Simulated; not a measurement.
# Converging the field response of a Li2O (111) film, part 3 of 3

Which settings does the induced dipole of a Li2O (111) film need, and which can be cut?

Plane-wave DFT, PBE, built-in PAW (the session's first sound run).

So far, equivalent conductor thickness p/(ε₀AE) (Å): step 2 (run, setting first choice, PBE) 6.68; step 16 (run, box 24.7 Å (run 6), PBE) 6.71; step 17 (single point, box 24.7 Å (run 6), PBE) 6.68; step 18 (run, box 24.7 Å (run 7), PBE) 6.68; step 19 (LDA) 6.63.

## (20) Single point, box 24.7 Å (run 8)

This step: plane-wave DFT, r2SCAN, built-in PAW.

File input.yaml:

```yaml
crystal:
  lattice:
    - [3.26683333, 0.0, 0.0]
    - [-1.63341666, 2.82916065, 0.0]
    - [0.0, 0.0, 24.6683956091]
  atoms:
    - { symbol: Li, position: [0.66666667, 0.33333333, 0.3648392925] }
    - { symbol: O, position: [0.33333333, 0.66666667, 0.391871434] }
    - { symbol: Li, position: [0.0, 0.0, 0.4189035755] }
    - { symbol: Li, position: [0.33333333, 0.66666667, 0.4729678585] }
    - { symbol: O, position: [0.0, 0.0, 0.5] }
    - { symbol: Li, position: [0.66666667, 0.33333333, 0.5270321415] }
    - { symbol: Li, position: [0.0, 0.0, 0.5810964245] }
    - { symbol: O, position: [0.66666667, 0.33333333, 0.608128566] }
    - { symbol: Li, position: [0.33333333, 0.66666667, 0.6351607075] }
kpoints:
  mp_grid: { grid: [12, 12, 1] }
hamiltonian:
  xc: r2scan
scf:
  occupations: { method: fixed }
  convergence: { dr2_threshold: 1.0e-10 }
efield:
  axis: 3
  dipole_correction: true
  ramp_position: 0.97
  ramp_width: 0.06
  amplitude: 0.1
output:
  write_potential: true
  write_density: true
  volumetric_format: npy
```

Command:

```bash
$ dft run input.yaml --threads 2 --pin off --max-ram 3072MiB --backend cpu --events-out ev --progress --plain --runs-dir out
```

Numbers of over 12 decimals in the logs are rounded to 6 here.

What it wrote:

```text
[...]
Crystal: 9 atoms, lattice volume = 227.995 Å³
Basis set: ecut = 500 eV, 5735 PW (Γ), exchange–correlation on 96×96×720 points (64 copies of the dense FFT grid, shifted against one another)
Bands: 27, of which v1, the nominal top of the filled ones, is band 18 counted from 1 (17 counted from 0)
Symmetry: 6 space group operations
k-points: 19 of 144 (time reversal used)
[...]
k-point 0: bands = [... 14 lower, -1.9321, -1.9321, -1.7521, -1.7521, 1.1123, 1.6793, 2.0490, 3.1409, ... 5 higher]
  k-point 1: bands = [... 14 lower, -2.0368, -1.9801, -1.8952, -1.7878, 1.2342, 1.7989, 2.1776, 3.2667, ... 5 higher]
  k-point 2: bands = [... 14 lower, -2.2962, -2.1122, -2.1002, -1.8874, 1.5954, 2.1530, 2.5612, 3.6427, ... 5 higher]
  k-point 18: bands = [... 14 lower, -2.9847, -2.7514, -2.5847, -2.4177, 6.1526, 6.3136, 6.3349, 6.6930, ... 5 higher]
[key lines of the parts left out:]
SCF converged after 12 iterations
Free energy (F): -2945.783290 eV
Fermi energy:    -1.752065 eV
Dipole field:    D = 0.026104 V/Å  (p = 0.032890 e·Å, saw-weighted, corrected)
```

Elapsed: 18 s, on 2 threads of Arm Neoverse V2, shared host; peak memory 0.76 GiB.

The dipole corresponds to a conductor 6.439 Å thick, -3.53 % from the first choice, at 2.3 times its CPU time.

## (21) Single point, box 24.7 Å (run 9)

This step: plane-wave DFT, PBE, norm-conserving.

input.yaml: that of step 20 with these lines changed.

```diff
@@ -18,3 +18,4 @@
 hamiltonian:
-  xc: r2scan
+  xc: pbe
+  pseudopotentials: { kind: nc }
 scf:
```

What it wrote:

```text
[...]
Crystal: 9 atoms, lattice volume = 227.995 Å³
Basis set: ecut = 1240 eV, 22629 PW (Γ)
Bands: 27, of which v1, the nominal top of the filled ones, is band 18 counted from 1 (17 counted from 0)
Symmetry: 6 space group operations
k-points: 19 of 144 (time reversal used)
[...]
k-point 0: bands = [... 14 lower, -1.7225, -1.7225, -1.5473, -1.5473, 0.8863, 1.3970, 1.9688, 3.0094, ... 5 higher]
  k-point 1: bands = [... 14 lower, -1.8287, -1.7716, -1.6934, -1.5834, 1.0056, 1.5137, 2.0969, 3.1342, ... 5 higher]
  k-point 2: bands = [... 14 lower, -2.0951, -1.9063, -1.8975, -1.6837, 1.3574, 1.8578, 2.4787, 3.5065, ... 5 higher]
  k-point 18: bands = [... 14 lower, -2.7726, -2.5536, -2.3747, -2.2175, 5.6271, 5.7687, 5.9319, 6.2547, ... 5 higher]
[key lines of the parts left out:]
SCF converged after 14 iterations
Free energy (F): -2582.527631 eV
Fermi energy:    -1.547335 eV
Dipole field:    D = 0.027010 V/Å  (p = 0.034033 e·Å, saw-weighted, corrected)
```

Run time: 35 s. Hardware: 2 threads; peak memory 1.1 GiB; 69 s of CPU time.

The dipole corresponds to a conductor 6.663 Å thick, -0.18 % from the first choice, at 4.6 times its CPU time.

## (22) Run, box 24.7 Å (run 8)

This step: plane-wave DFT, PBE, JTH PAW.

input.yaml: that of step 21 with these lines changed.

```diff
@@ -19,3 +19,3 @@
   xc: pbe
-  pseudopotentials: { kind: nc }
+  pseudopotentials: { kind: paw, source: jth }
 scf:
```

What it wrote:

```text
[...]
k-point 0: bands = [... 14 lower, -1.6770, -1.6770, -1.5010, -1.5010, 0.9255, 1.4349, 2.0090, 3.0490, ... 5 higher]
  k-point 1: bands = [... 14 lower, -1.7836, -1.7267, -1.6482, -1.5374, 1.0448, 1.5515, 2.1372, 3.1738, ... 5 higher]
  k-point 2: bands = [... 14 lower, -2.0516, -1.8626, -1.8535, -1.6387, 1.3965, 1.8955, 2.5190, 3.5461, ... 5 higher]
  k-point 18: bands = [... 14 lower, -2.7341, -2.5155, -2.3341, -2.1775, 5.6682, 5.8104, 5.9751, 6.2977, ... 5 higher]
[key lines of the parts left out:]
SCF converged after 14 iterations
Free energy (F): -2938.883816 eV
Fermi energy:    -1.501026 eV
Dipole field:    D = 0.027065 V/Å  (p = 0.034101 e·Å, saw-weighted, corrected)
```

It took 46 s on 2 threads; peak memory 1.4 GiB.

The dipole corresponds to a conductor 6.676 Å thick, +0.02 % from the first choice, at 6.1 times its CPU time.

## (23) The series together

Times are for 2 threads of Arm Neoverse V2, shared host. The runs compared:

```csv
no.,setting,equivalent conductor thickness p/(ε₀AE) (Å),time,memory (GiB)
1,first choice,6.675,7.6 s,0.43
2,cutoff 250 eV,6.728,3.8 s,0.31
3,cutoff 330 eV,6.677,6.3 s,0.36
4,cutoff 600 eV,6.675,12 s,0.56
5,mesh 1x1,8.401,0.71 s,0.29
6,mesh 2x2,7.082,0.83 s,0.34
7,mesh 6x6,6.675,2.8 s,0.37
8,mesh 24x24,6.675,23 s,0.66
9,vacuum 10 Å,6.658,4.9 s,0.36
10,vacuum 14 Å,6.675,6.2 s,0.40
11,vacuum 26 Å,6.675,9.4 s,0.49
12,field 0.005 V/Å,6.654,7.5 s,0.43
13,field 0.03 V/Å,6.673,7.5 s,0.43
14,field 0.3 V/Å,6.697,7.8 s,0.43
15,SCF threshold 1e-04 eV,6.714,6.8 s,0.43
16,SCF threshold 1e-06 eV,6.676,6.7 s,0.43
17,SCF threshold 1e-08 eV,6.678,6.9 s,0.43
18,"LDA, built-in PAW (420 eV)",6.625,7.2 s,0.42
19,"r2SCAN, built-in PAW (500 eV)",6.439,18 s,0.76
20,"PBE, norm-conserving (1240 eV)",6.663,35 s,1.1
21,"PBE, JTH PAW (1380 eV)",6.676,46 s,1.4
```

## (24) What came out

| Property | Result |
| --- | --- |
| equivalent conductor thickness, first choice | 6.675 Å |
| equivalent conductor thickness, cutoff 600 eV | 6.675 Å |
| equivalent conductor thickness, mesh 1x1 | 8.401 Å |
| equivalent conductor thickness, mesh 2x2 | 7.082 Å |
| equivalent conductor thickness, vacuum 26 Å | 6.675 Å |
| equivalent conductor thickness, LDA, built-in PAW (420 eV) | 6.625 Å |
| equivalent conductor thickness, r2SCAN, built-in PAW (500 eV) | 6.439 Å |

**Reading.** The first choice gives 6.68 Å. Numerical settings off by more than 1 % against it: mesh 1x1 (+25.9 %) and mesh 2x2 (+6.1 %). The cheapest single change that stays within 0.5 % is mesh 6x6, at 35 % of the CPU time. Functionals and files move it by -0.7 % (LDA, built-in PAW (420 eV)), -3.5 % (r2SCAN, built-in PAW (500 eV)), -0.2 % (PBE, norm-conserving (1240 eV)) and under 0.1 % (PBE, JTH PAW (1380 eV)). The film is symmetric and its atoms are held, so the dipole is the electronic response to the field alone. Times of a few seconds on a shared host rank the settings only roughly. In 1 run of the series (vacuum 10 Å) the program warns that electrons reach the sawtooth's ramp, which makes dipole and work function less sure.

[Logs are printed without paths, hosts, clocks, repeated set-up lines and the standing remarks that a program may print on its own settings, such as how far it seeks lower states.]

[Hosts, paths, dates, database ids (printed as entryN), source tags and the programs' standing remarks are cut or masked in the printed files.]

[Maps of the electrostatic potential energy from the program leave out the sawtooth potential of an applied field or a dipole correction, so their vacuum need not be flat; planar profiles and work functions include it.]
